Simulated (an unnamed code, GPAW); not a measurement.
## Ballistic transport through a B chain with a Cu atom on top of one atom, cheap and dear

Aim: T(E), conductance and thermopower of a B chain with a Cu atom on top of one atom, and what cheaper settings cost in accuracy.

Main program and level: GPAW 26.7.0 and the unnamed code; GPAW LCAO, PAW setups; Landauer transmission from Green's functions with principal layers (ASE), zero bias.

### 1. The starting structure

The cell holds 14 atoms: 13 B and 1 Cu. Its edges and angles: a = 9.000 Å, b = 9.000 Å, c = 20.150 Å, α = 90.0°, β = 90.0°, γ = 90.0°. Regions: left lead, 6 atoms (6 B); channel, 2 atoms (1 B and 1 Cu); right lead, 6 atoms (6 B). Vacuum lies along a and b. The structure is stacked along c, and the current runs across the ab planes.

### 2. Plane-wave reference (r2SCAN)

A plane-wave run comes first: its basis does not favour the atoms, so it serves as the reference for the orbital bases.

Contents of input.yaml:

```yaml
crystal:
  lattice:
    - [9.0, 0.0, 0.0]
    - [0.0, 9.0, 0.0]
    - [0.0, 0.0, 20.15]
  atoms:
    - { symbol: B, position: [0.5, 0.5, 0.0384615385] }
    - { symbol: B, position: [0.5, 0.5, 0.1153846154] }
    - { symbol: B, position: [0.5, 0.5, 0.1923076923] }
    - { symbol: B, position: [0.5, 0.5, 0.2692307692] }
    - { symbol: B, position: [0.5, 0.5, 0.3461538462] }
    - { symbol: B, position: [0.5, 0.5, 0.4230769231] }
    - { symbol: B, position: [0.5, 0.5, 0.5] }
    - { symbol: Cu, position: [0.701377778, 0.5, 0.5] }
    - { symbol: B, position: [0.5, 0.5, 0.5769230769] }
    - { symbol: B, position: [0.5, 0.5, 0.6538461538] }
    - { symbol: B, position: [0.5, 0.5, 0.7307692308] }
    - { symbol: B, position: [0.5, 0.5, 0.8076923077] }
    - { symbol: B, position: [0.5, 0.5, 0.8846153846] }
    - { symbol: B, position: [0.5, 0.5, 0.9615384615] }
kpoints:
  mp_grid: { grid: [1, 1, 4] }
hamiltonian:
  xc: r2scan
scf:
  occupations: { method: fermi_dirac, width: 0.1 }
output:
  transmission:
    leads: [[0, 1]]
    e_range: [-2, 2]
    de: 0.05
    kmesh: [1, 1]
    reduced_basis: true
  write_potential: true
  write_density: true
  volumetric_format: npy
  elf: true
```

Started as:

```bash
$ dft run input.yaml --threads 2 --pin off --max-ram 4096MiB --backend cpu --events-out ev --progress --plain --runs-dir out
```

Output:

```text
Engine: dft, x86_64-unknown-linux-gnu
Pseudopotentials: kind: paw
Pseudopotential: B, paw, valence charge 3, recommended cutoff 500 eV (meta_gga), B.paw
Pseudopotential: Cu, paw, valence charge 19, recommended cutoff 500 eV (meta_gga), Cu.paw
Functional definition: r2SCAN
  parameter k0 = 0.174
  parameter k1 = 0.065
  parameter a1 = 4.9479
  exchange = r2scan_x(k0 = k0, k1 = k1, a1 = a1)
  correlation = r2scan_c
Error: memory limit exceeded: the `transmission` phase of `transmission` needs 4.64 GiB against the run's memory maximum of 4.00 GiB; largest carriers: transmission 2.17 GiB, source scf tables 2.08 GiB, unmodelled-tail allowance 0.30 GiB, source scf state 0.09 GiB; this run sums exchange and correlation above basis.xc_grid: 1 (its plan line states the level, which a resume's fixed deck keeps): xc box scratch, where t [...]
with nothing else changed it takes a maximum of at least 4.65 GiB, with nothing to spare, and 5.11 GiB leaves up to a tenth: --max-ram 5.11GiB where that set the maximum, else more of the term that did, and with no share typed, where 5.11 GiB is over 0.88 of the host's memory or its container's limit, a share of 0.88 or more that holds the maximum too (--max-ram-frac F), where one does; The budget is ten elevenths of [...]
`transmission` follows the SCF: where the deck gives it k-points, a mesh or a band count of its own, those are what to reduce (not on a resume, whose deck is fixed)
```

Wall time 1.4 s (2 threads of AMD EPYC 9R45, shared host); peak memory 0.32 GiB.

The program refused the input before any cycle.

The program's message: “Error: memory limit exceeded: the `transmission` phase of `transmission` needs 4.64 GiB against the run's memory maximum of 4.00 GiB; largest carriers: transmission 2.17 GiB, source scf tables 2.08 Gi …”

### 3. Double-zeta polarised basis

The script solves lead and junction separately, takes H and S in the orbital basis, and joins semi-infinite leads through their self-energies; the dzp basis is the working standard.

This step: GPAW LCAO, PAW setups; Landauer transmission from Green's functions with principal layers (ASE), zero bias (GPAW 26.7.0).

Contents of run.py:

```python
import json
import numpy as np
from ase import Atoms
from ase.transport.calculators import TransportCalculator
from gpaw import GPAW, FermiDirac
from gpaw.lcao.tools import get_lcao_hamiltonian
from scipy.linalg import eigh

# The junction with lead layers at both ends, along the third cell vector
device = Atoms(
    ['B', 'B', 'B', 'B', 'B', 'B', 'B', 'Cu', 'B', 'B', 'B', 'B', 'B', 'B'],
    positions=[
        [4.50000, 4.50000, 0.77500],
        [4.50000, 4.50000, 2.32500],
        [4.50000, 4.50000, 3.87500],
        [4.50000, 4.50000, 5.42500],
        [4.50000, 4.50000, 6.97500],
        [4.50000, 4.50000, 8.52500],
        [4.50000, 4.50000, 10.07500],
        [6.31240, 4.50000, 10.07500],
        [4.50000, 4.50000, 11.62500],
        [4.50000, 4.50000, 13.17500],
        [4.50000, 4.50000, 14.72500],
        [4.50000, 4.50000, 16.27500],
        [4.50000, 4.50000, 17.82500],
        [4.50000, 4.50000, 19.37500]],
    cell=[[9.0, 0.0, 0.0], [0.0, 9.0, 0.0], [0.0, 0.0, 20.15]],
    pbc=True)

# One principal layer of the lead: the first 4 atoms of the device
lead = Atoms(
    ['B', 'B', 'B', 'B'],
    positions=[
        [4.50000, 4.50000, 0.77500],
        [4.50000, 4.50000, 2.32500],
        [4.50000, 4.50000, 3.87500],
        [4.50000, 4.50000, 5.42500]],
    cell=[[9.0, 0.0, 0.0], [0.0, 9.0, 0.0], [0.0, 0.0, 6.2]],
    pbc=True)

settings = dict(mode='lcao', basis='dzp', xc='PBE', h=0.2,
                occupations=FermiDirac(0.1), maxiter=250,
                mixer=dict(beta=0.1, nmaxold=8, weight=100.0),
                convergence=dict(density=0.0001))
energies = np.arange(-2, 2 + 1e-9, 0.05)
eta = 0.0001
n1, n2 = 1, 1
# k and -k transmit alike, so half of the mesh across the current serves
mesh = [(i, j) for i in range(n1) for j in range(n2) if (i, j) <= (-i % n1, -j % n2)]
weights = np.array([1 if (i, j) == (-i % n1, -j % n2) else 2 for i, j in mesh]) / (n1 * n2)

# [... helper functions left out ...]
fermi_lead = ground_state(lead, (1, 1, 18), 'lead.txt')
fermi_device = ground_state(device, (1, 1, 4), 'device.txt')
# [... loop over the mesh left out, but for ...]
        # Shift the lead onto the potential of the device's first layer
        shift = ((H[:, 0, 0] - H0[:, 0, 0]) / S0[0, 0]).real.mean()
# [...]
kT = 8.617333e-5 * 300
bias = [0.1, 0.2, 0.5, 1.0, 1.5, 2.0]
# [... integrals and printing left out ...]
```

Started as:

```bash
$ OMP_NUM_THREADS=1 OPENBLAS_NUM_THREADS=2 python run.py
```

Output:

```text
basis functions: device 184, principal layer 52
Fermi level: lead -4.8868 eV, device -4.4708 eV; lead shifted by 0.0002 eV
largest coupling past the next layer 9.55e-05 eV, largest misfit of the first layer 0.027 eV
  E-E_F (eV)   T (one spin)  [channel counts left out]
    -2.000    1.4679e-12
    -1.950    1.1558e-12
    -1.900    1.0734e-12
    -1.850    1.1826e-12
    -1.800    1.7910e-12
    -1.750    8.7218e-12
    -1.700    5.9340e-12
    -1.650    1.5812e-12
    -1.600    4.6077e-13
    -1.550    3.6686e-13
    -1.500    3.4760e-13
    -1.450    3.5905e-13
    -1.400    4.0481e-13
    -1.350    5.1800e-13
    -1.300    7.9635e-13
    -1.250    1.5402e-12
[...]
1.650    1.7484e+00
     1.700    1.7062e+00
     1.750    1.6497e+00
     1.800    1.5733e+00
     1.850    1.4709e+00
     1.900    1.3386e+00
     1.950    1.1852e+00
     2.000    1.0493e+00
conductance at 300 K: 1.8633 G0 a cell; thermopower -0.5608 uV/K
current from the zero-bias T(E) at 0.1 V: 14.435 uA
current from the zero-bias T(E) at 0.2 V: 28.858 uA
current from the zero-bias T(E) at 0.5 V: 71.946 uA
current from the zero-bias T(E) at 1.0 V: 142.36 uA
current from the zero-bias T(E) at 1.5 V: 209.4 uA
current from the zero-bias T(E) at 2.0 V: 261.87 uA
```

Numbers from this step:

* conductance: 1.863 G₀
* largest coupling past the next principal layer: 9.55e-5 eV
* largest misfit of the first principal layer: 0.02733 eV
* shift that aligns the lead: 2.26e-4 eV
* basis functions of the junction: 184
* basis functions of a principal layer: 52
* transmission at the Fermi level (one spin): 1.864

One spin. Transmission, zone mean against energy, zero at the Fermi level:

| energy (eV) | transmission, zone mean |
| --- | --- |
| -2.00 | 1.5e-12 |
| -1.90 | 1.1e-12 |
| -1.80 | 1.8e-12 |
| -1.70 | 5.9e-12 |
| -1.55 | 0 |
| -1.45 | 0 |
| -1.35 | 0 |
| -1.25 | 1.5e-12 |
| -1.15 | 1.2e-11 |
| -1.05 | 3.6e-10 |
| -0.90 | 1.14 |
| -0.80 | 1.39 |
| -0.70 | 1.50 |
| -0.60 | 1.60 |
| -0.50 | 1.67 |
| -0.40 | 1.74 |
| -0.25 | 1.81 |
| -0.15 | 1.84 |
| -0.05 | 1.86 |
| 0.00 | 1.86 |
| 0.05 | 1.87 |
| 0.15 | 1.88 |
| 0.25 | 1.89 |
| 0.40 | 1.89 |
| 0.50 | 1.89 |
| 0.60 | 1.89 |
| 0.65 | 1.89 |
| 0.70 | 1.89 |
| 0.80 | 1.89 |
| 0.90 | 1.89 |
| 1.05 | 1.89 |
| 1.15 | 1.88 |
| 1.25 | 1.87 |
| 1.35 | 1.86 |
| 1.45 | 1.84 |
| 1.55 | 1.80 |
| 1.70 | 1.71 |
| 1.80 | 1.57 |
| 1.90 | 1.34 |
| 2.00 | 1.05 |

Not self-consistent under bias; the bias window is split evenly. Current through one cell, from the zero-bias transmission against bias:

| bias (V) | current through one cell, from the zero-bias transmission (μA) |
| --- | --- |
| 0.100 | 14.4 |
| 0.200 | 28.9 |
| 0.500 | 71.9 |
| 1.000 | 142 |
| 1.500 | 209 |
| 2.000 | 262 |

Transmission of the three most open eigenchannels against energy, zero at the Fermi level:

| energy (eV) | channel 1 | channel 2 | channel 3 |
| --- | --- | --- | --- |
| -2.00 | 1.1e-12 | 0 | 0 |
| -1.85 | 0 | 0 | 0 |
| -1.70 | 5.6e-12 | 0 | 0 |
| -1.60 | 0 | 0 | 0 |
| -1.45 | 0 | 0 | 0 |
| -1.30 | 0 | 0 | 0 |
| -1.15 | 8.2e-12 | 3.8e-12 | 0 |
| -1.05 | 2.2e-10 | 1.4e-10 | 0 |
| -0.90 | 0.971 | 0.170 | 0 |
| -0.75 | 0.987 | 0.460 | 0 |
| -0.60 | 0.992 | 0.604 | 0 |
| -0.50 | 0.994 | 0.680 | 0 |
| -0.35 | 0.994 | 0.769 | 0 |
| -0.20 | 0.993 | 0.829 | 0 |
| -0.05 | 0.991 | 0.865 | 0 |
| 0.00 | 0.991 | 0.873 | 0 |
| 0.05 | 0.990 | 0.880 | 0 |
| 0.20 | 0.991 | 0.892 | 0 |
| 0.35 | 0.992 | 0.898 | 0 |
| 0.50 | 0.994 | 0.899 | 0 |
| 0.60 | 0.996 | 0.898 | 0 |
| 0.75 | 0.998 | 0.896 | 0 |
| 0.90 | 0.999 | 0.893 | 0 |
| 1.05 | 0.999 | 0.888 | 0 |
| 1.15 | 0.999 | 0.882 | 0 |
| 1.30 | 0.999 | 0.867 | 0 |
| 1.45 | 0.999 | 0.839 | 0 |
| 1.60 | 0.999 | 0.781 | 0 |
| 1.70 | 0.999 | 0.707 | 0 |
| 1.85 | 0.999 | 0.472 | 0 |
| 2.00 | 0.999 | 0.0504 | 0 |

Couplings past the next layer reach 9.5e-5 eV, small enough to drop; the matrix elements of the cell's first layer differ from the bulk lead's by up to 0.027 eV. That layer keeps its own values in the calculation, and only beyond it is the lead taken as perfect. The Fermi levels of lead and junction count from different zeros of potential, one for each periodic cell; with both set to zero, the small remaining shift is what aligns them. By hand: G = 1.863 × 77.48 μS = 144 μS, a resistance of 6.93 kΩ; at 0.1 V a linear junction would pass 14.4 μA, and the integral over the bias window gives 14.4 μA.

### 4. Single-zeta polarised basis

One radial function a shell plus polarisation makes the matrices smaller; the question is what that costs.

Changes to run.py since step 3:

```diff
@@ -40,3 +40,3 @@
 
-settings = dict(mode='lcao', basis='dzp', xc='PBE', h=0.2,
+settings = dict(mode='lcao', basis='szp(dzp)', xc='PBE', h=0.2,
                 occupations=FermiDirac(0.1), maxiter=250,
```

Output:

```text
basis functions: device 126, principal layer 36
Fermi level: lead -6.2058 eV, device -5.6590 eV; lead shifted by 0.0077 eV
largest coupling past the next layer 9.58e-05 eV, largest misfit of the first layer 0.035 eV
  E-E_F (eV)   T (one spin)  [channel counts left out]
    -2.000    5.9483e-17
    -1.950    1.3009e-15
    -1.900    1.5201e-17
    -1.850    7.5634e-18
    -1.800    1.6350e-17
    -1.750    5.4280e-17
    -1.700    2.0902e-16
    -1.650    9.8171e-16
    -1.600    7.2951e-15
    -1.550    5.8416e-13
    -1.500    8.1407e-14
    -1.450    3.6681e-14
    -1.400    3.5412e-14
    -1.350    4.6351e-14
    -1.300    7.2889e-14
    -1.250    1.3174e-13
[...]
1.650    1.9289e+00
     1.700    1.9258e+00
     1.750    1.9219e+00
     1.800    1.9172e+00
     1.850    1.9113e+00
     1.900    1.9042e+00
     1.950    1.8954e+00
     2.000    1.8845e+00
conductance at 300 K: 1.9045 G0 a cell; thermopower -0.4019 uV/K
current from the zero-bias T(E) at 0.1 V: 14.754 uA
current from the zero-bias T(E) at 0.2 V: 29.497 uA
current from the zero-bias T(E) at 0.5 V: 73.526 uA
current from the zero-bias T(E) at 1.0 V: 145.34 uA
current from the zero-bias T(E) at 1.5 V: 212.32 uA
current from the zero-bias T(E) at 2.0 V: 252.34 uA
```

Numbers from this step:

```yaml
conductance: 1.904 G₀
largest_coupling_past_the_next_principal_layer: 9.58e-5 eV
largest_misfit_of_the_first_principal_layer: 0.03542 eV
shift_that_aligns_the_lead: 0.007684 eV
basis_functions_of_the_junction: 126
basis_functions_of_a_principal_layer: 36
transmission_at_the_fermi_level_one_spin: 1.905
```

One spin. Table of transmission, zone mean by energy, zero at the Fermi level:

energy (eV), transmission, zone mean and a bar:
```
    -2.00       0.00 
    -1.85       0.00 
    -1.70       0.00 
    -1.60       0.00 
    -1.45       0.00 
    -1.30       0.00 
    -1.15       0.00 
    -1.05       0.00 
    -0.90       0.00 
    -0.75       1.55 ########################
    -0.60       1.63 #########################
    -0.50       1.71 ##########################
    -0.35       1.81 ############################
    -0.20       1.87 #############################
    -0.05       1.90 #############################
     0.00       1.91 ##############################
     0.05       1.91 ##############################
     0.20       1.92 ##############################
     0.35       1.92 ##############################
     0.50       1.92 ##############################
     0.60       1.93 ##############################
     0.75       1.93 ##############################
     0.90       1.93 ##############################
     1.05       1.93 ##############################
     1.15       1.94 ##############################
     1.30       1.94 ##############################
     1.45       1.94 ##############################
     1.60       1.93 ##############################
     1.70       1.93 ##############################
     1.85       1.91 ##############################
     2.00       1.88 #############################
```

Not self-consistent under bias; the bias window is split evenly. Table of current through one cell, from the zero-bias transmission by bias:

| bias (V) | current through one cell, from the zero-bias transmission (μA) |
| --- | --- |
| 0.100 | 14.8 |
| 0.200 | 29.5 |
| 0.500 | 73.5 |
| 1.000 | 145 |
| 1.500 | 212 |
| 2.000 | 252 |

Table of transmission of the three most open eigenchannels by energy, zero at the Fermi level:

| energy (eV) | channel 1 | channel 2 | channel 3 |
| --- | --- | --- | --- |
| -1.000 | 1.5e-11 | 7.6e-12 | 0 |
| -0.800 | 4.9e-4 | 2.3e-4 | 0 |
| -0.600 | 0.991 | 0.644 | 0 |
| -0.400 | 0.997 | 0.780 | 0 |
| -0.200 | 0.995 | 0.874 | 0 |
| 0.000 | 0.991 | 0.914 | 0 |
| 0.200 | 0.990 | 0.927 | 0 |
| 0.400 | 0.994 | 0.929 | 0 |
| 0.600 | 0.997 | 0.929 | 0 |
| 0.800 | 0.999 | 0.931 | 0 |
| 1.000 | 0.999 | 0.934 | 0 |
| 1.200 | 0.999 | 0.937 | 0 |
| 1.400 | 0.999 | 0.937 | 0 |
| 1.600 | 0.999 | 0.932 | 0 |
| 1.800 | 0.999 | 0.918 | 0 |
| 2.000 | 0.999 | 0.885 | 0 |

The conductance, 1.90 G₀, lies 2.2 % above that of the dzp run.

### 5. Minimal basis

The minimal basis is the cheapest rung: no second zeta and no polarisation.

Changes to run.py since step 4:

```diff
@@ -40,3 +40,3 @@
 
-settings = dict(mode='lcao', basis='szp(dzp)', xc='PBE', h=0.2,
+settings = dict(mode='lcao', basis='sz(dzp)', xc='PBE', h=0.2,
                 occupations=FermiDirac(0.1), maxiter=250,
```

Output:

```text
basis functions: device 58, principal layer 16
Fermi level: lead -6.6755 eV, device -6.0616 eV; lead shifted by 0.0120 eV
largest coupling past the next layer 9.60e-05 eV, largest misfit of the first layer 0.043 eV
  E-E_F (eV)   T (one spin)  [channel counts left out]
    -2.000    1.1997e-18
    -1.950    1.8769e-18
    -1.900    4.6939e-18
[...]
1.950    1.8636e+00
     2.000    1.8555e+00
conductance at 300 K: 1.8856 G0 a cell; thermopower -0.3301 uV/K
current from the zero-bias T(E) at 0.1 V: 14.607 uA
current from the zero-bias T(E) at 0.2 V: 29.202 uA
current from the zero-bias T(E) at 0.5 V: 72.77 uA
current from the zero-bias T(E) at 1.0 V: 143.7 uA
current from the zero-bias T(E) at 1.5 V: 211.14 uA
current from the zero-bias T(E) at 2.0 V: 254.73 uA
```

This step gave:

* conductance: 1.886 G₀
* largest coupling past the next principal layer: 9.60e-5 eV
* largest misfit of the first principal layer: 0.04250 eV
* shift that aligns the lead: 0.01205 eV
* basis functions of the junction: 58
* basis functions of a principal layer: 16
* transmission at the Fermi level (one spin): 1.887

One spin. Transmission, zone mean against energy, zero at the Fermi level:

| energy (eV) | transmission, zone mean |
| --- | --- |
| -2.00 | 0 |
| -1.90 | 0 |
| -1.80 | 0 |
| -1.70 | 0 |
| -1.55 | 5.4e-12 |
| -1.45 | 0 |
| -1.35 | 0 |
| -1.25 | 0 |
| -1.15 | 1.2e-12 |
| -1.05 | 1.2e-11 |
| -0.90 | 8.7e-9 |
| -0.80 | 1.42 |
| -0.70 | 1.56 |
| -0.60 | 1.61 |
| -0.50 | 1.69 |
| -0.40 | 1.76 |
| -0.25 | 1.83 |
| -0.15 | 1.87 |
| -0.05 | 1.88 |
| 0.00 | 1.89 |
| 0.05 | 1.89 |
| 0.15 | 1.89 |
| 0.25 | 1.89 |
| 0.40 | 1.90 |
| 0.50 | 1.90 |
| 0.60 | 1.90 |
| 0.70 | 1.90 |
| 0.80 | 1.90 |
| 0.90 | 1.90 |
| 1.05 | 1.90 |
| 1.15 | 1.90 |
| 1.25 | 1.90 |
| 1.35 | 1.90 |
| 1.45 | 1.90 |
| 1.55 | 1.90 |
| 1.70 | 1.89 |
| 1.80 | 1.88 |
| 1.90 | 1.87 |
| 2.00 | 1.86 |

The conductance, 1.89 G₀, lies 1.2 % above that of the dzp run.

(Part 1 of 2 ends here.)

[Logs are printed without paths, hosts, clocks, repeated set-up lines and the standing remarks that a program may print on its own settings, such as how far it seeks lower states.]

[Hosts, paths, dates, database ids (printed as entryN), source tags and the programs' standing remarks are cut or masked in the printed files.]
